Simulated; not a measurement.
# Sn wire along [100], 89 atoms a period, H-terminated: bands by functional, part 2 of 2

Wanted: the relaxed geometry and the bands of the Sn wire along [100], 89 atoms a period, H-terminated.

DFT PBE, plane waves, PAW; relaxation of a wire's period; PAW set soft_1 (the session's first sound run).

So far. Step 2 (Relaxation of atoms and period): The cell's length comes to 6.657 Å with spin left out.

### Step 3. The wire at its relaxed period (continued)

Level of this step: DFT PBE, plane waves, PAW; bands of a perfect wire; PAW set soft_1.

The electronic bands at the labelled points (eV, zero at the Fermi level; v1 is the highest filled band, c1 the lowest empty one):

| point | v4 | v3 | v2 | v1 | c1 | c2 | c3 | c4 |
| --- | --- | --- | --- | --- | --- | --- | --- | --- |
| Γ | -0.43 | -0.43 | -0.34 | -0.23 | 0.19 | 1.00 | 1.00 | 1.11 |
| halfway | -0.53 | -0.51 | -0.44 | -0.44 | 0.72 | 0.76 | 0.76 | 0.77 |
| Z | -1.01 | -1.00 | -0.98 | -0.98 | 0.47 | 0.51 | 0.51 | 0.51 |

The gap is 0.414 eV, with spin left out.

On this path the gap is direct, 0.41 eV, with the valence top at Γ and the conduction bottom at Γ.

### Step 4. Another level of theory, cutoff 500 eV, k-mesh 1×1×10

This step: DFT r2SCAN, plane waves, PAW; bands of a perfect wire at the PBE geometry; PAW set soft_1.

The atoms stay at the PBE geometry and the functional changes. r2SCAN also reads the kinetic-energy density; it often gives larger moments and wider gaps than PBE, at a higher cost. Against the first PBE run of this kind, the cutoff is 500 eV against 420 and the mesh along the wire has 10 points against 13.

input.yaml reads:

```yaml
crystal:
  lattice:
    - [32.096, 0.0, 0.0]
    - [0.0, 32.096, 0.0]
    - [0.0, 0.0, 6.6566797005]
  atoms:
    - { symbol: Sn, position: [0.190840165, 0.397969808, 0.993887429] }
    - { symbol: Sn, position: [0.190840165, 0.602030192, 0.006112571] }
    - { symbol: Sn, position: [0.293532737, 0.293532737, 0.004703229] }
    - { symbol: Sn, position: [0.293468721, 0.5, 0.0] }
    - { symbol: Sn, position: [0.293532737, 0.706467263, 0.995296771] }
    - { symbol: Sn, position: [0.397969808, 0.190840165, 0.993887429] }
    - { symbol: Sn, position: [0.396489982, 0.396489982, 0.999510304] }
    - { symbol: Sn, position: [0.396489982, 0.603510018, 0.000489696] }
    - { symbol: Sn, position: [0.397969808, 0.809159835, 0.006112571] }
    - { symbol: Sn, position: [0.5, 0.293468721, 0.0] }
    - { symbol: Sn, position: [0.5, 0.5, 0.0] }
    - { symbol: Sn, position: [0.5, 0.706531279, 0.0] }
    - { symbol: Sn, position: [0.602030192, 0.190840165, 0.006112571] }
    - { symbol: Sn, position: [0.603510018, 0.396489982, 0.000489696] }
    - { symbol: Sn, position: [0.603510018, 0.603510018, 0.999510304] }
    - { symbol: Sn, position: [0.602030192, 0.809159835, 0.993887429] }
    - { symbol: Sn, position: [0.706467263, 0.293532737, 0.995296771] }
    - { symbol: Sn, position: [0.706531279, 0.5, 0.0] }
    - { symbol: Sn, position: [0.706467263, 0.706467263, 0.004703229] }
    - { symbol: Sn, position: [0.809159835, 0.397969808, 0.006112571] }
    - { symbol: Sn, position: [0.809159835, 0.602030192, 0.993887429] }
    - { symbol: H, position: [0.102037167, 0.52706885, 0.135772172] }
    - { symbol: H, position: [0.211093976, 0.211093976, 0.106353077] }
    - { symbol: H, position: [0.47293115, 0.897962833, 0.135772172] }
    - { symbol: H, position: [0.52706885, 0.102037167, 0.135772172] }
    - { symbol: H, position: [0.788906024, 0.788906024, 0.106353077] }
    - { symbol: H, position: [0.897962833, 0.47293115, 0.135772172] }
    - { symbol: H, position: [0.158947978, 0.366877604, 0.143800139] }
    - { symbol: H, position: [0.366877604, 0.158947978, 0.143800139] }
    - { symbol: H, position: [0.633122396, 0.841052022, 0.143800139] }
[... 97 atom lines left out ...]
    - { symbol: H, position: [0.102037167, 0.47293115, 0.864227828] }
    - { symbol: H, position: [0.211093976, 0.788906024, 0.893646923] }
    - { symbol: H, position: [0.47293115, 0.102037167, 0.864227828] }
    - { symbol: H, position: [0.52706885, 0.897962833, 0.864227828] }
    - { symbol: H, position: [0.788906024, 0.211093976, 0.893646923] }
    - { symbol: H, position: [0.897962833, 0.52706885, 0.864227828] }
kpoints:
  mp_grid: { grid: [1, 1, 10] }
  band_path: { path: ["Γ", Z], npoints: 90 }
scf:
  occupations: { method: fermi_dirac, width: 0.05 }
hamiltonian:
  xc: r2scan
  pseudopotentials: { kind: paw, paw: { folder: soft_1 } }
```

Started as:

```bash
$ dft run input.yaml --threads 16 --pin off --max-ram 61440MiB --backend cuda --events-out ev --progress --plain --runs-dir out --max-vram 78GiB
```

Numbers of over 12 decimals in the logs are rounded to 6 here.

The program printed:

```text
[...]
Crystal: 133 atoms, lattice volume = 6857.400 Å³
Basis set: ecut = 500 eV, 174069 PW (Γ), exchange–correlation on 960×960×200 points (64 copies of the dense FFT grid, shifted against one another)
Bands: 778, of which v1, the nominal top of the filled ones, is band 645 counted from 1 (644 counted from 0)
Symmetry: 8 space group operations
[...]
k-points: 6 of 10
[...]
SCF iter   1: F=—  HF=-538132.013442 eV  |F-HF|=—  |Δ(HF+E_count)|=         —  Δρ=2.57e-2  dr2=4.78e1  dr2_τ=3.77e-1  ethr=3.10e-3  ⟨swp⟩=6.3  Hψ=17870  notcnv=0  defer=207
[...]
SCF iter   6: F=—  HF=-538126.264695 eV  |F-HF|=—  |Δ(HF+E_count)|=   7.14e-2  Δρ=4.11e-4  dr2=1.32e-2  dr2_τ=3.07e-4  ethr=1.38e-5  ⟨swp⟩=2.0  Hψ=5188  notcnv=0  defer=633
[...]
SCF iter  11: F=—  HF=-538126.297510 eV  |F-HF|=—  |Δ(HF+E_count)|=   5.53e-6  Δρ=1.64e-6  dr2=1.24e-6  dr2_τ=6.63e-9  ethr=2.68e-10  ⟨swp⟩=3.0  Hψ=8942  notcnv=0  defer=633
[...]
SCF iter  13: F=-538126.297510 eV  HF=-538126.297510 eV  |F-HF|=1.16e-8  |Δ(HF+E_count)|=   1.29e-7  Δρ=3.40e-7  dr2=3.25e-8  dr2_τ=1.73e-10  ethr=7.75e-12  ⟨swp⟩=15.5  Hψ=18743  notcnv=0
SCF 1 converged in 13 iterations: F = -538126.297510 eV  dr2 = 3.25e-8
[...]
the band table was solved once the SCF had ended and its energy, with any forces and stress, was formed, with the checks that follow a solve (17241 applications of the Hamiltonian). They found nothing against the state; the energy, forces and stress were not computed again (output.eigenvalues in the input reference)
[...]
SCF converged after 13 iterations
[...]
```

Run time: 3.9 min. Hardware: 1 × NVIDIA GB200 with 16 threads of Arm Neoverse V2, shared host; peak memory 9.6 GiB.

Numbers from this step:

```yaml
energy_at_zero_smearing: -538126.2974 eV
band_gap: 0.6663 eV
```

Electronic bands along the path, in eV, zero at the Fermi level; v1 is the highest filled band, c1 the lowest empty one:

| point | v4 | v3 | v2 | v1 | c1 | c2 | c3 | c4 |
| --- | --- | --- | --- | --- | --- | --- | --- | --- |
| Γ | -0.54 | -0.54 | -0.48 | -0.35 | 0.32 | 1.12 | 1.12 | 1.17 |
| halfway | -0.67 | -0.64 | -0.57 | -0.57 | 0.83 | 0.87 | 0.87 | 0.88 |
| Z | -1.18 | -1.17 | -1.15 | -1.15 | 0.58 | 0.61 | 0.61 | 0.61 |

The gap is 0.666 eV, against 0.414 eV under PBE at the relaxed period.

### Step 5. What came out

```
cell length, PBE : 6.657 Å
gap, PBE         : 0.414 eV
gap, r2SCAN      : 0.666 eV
```

**Reading.** Under PBE the cell's length is 6.66 Å, and a gap of 0.41 eV makes it a semiconductor. At the relaxed period the wire is gapped under every functional, from 0.41 eV (PBE) to 0.67 eV (r2SCAN). Weak screening in one dimension makes quasiparticle gaps larger than the semilocal gaps, as a rule.

[Logs are printed without paths, hosts, clocks, repeated set-up lines and the standing remarks that a program may print on its own settings, such as how far it seeks lower states.]

[Hosts, paths, dates, database ids (printed as entryN), source tags and the programs' standing remarks are cut or masked in the printed files.]
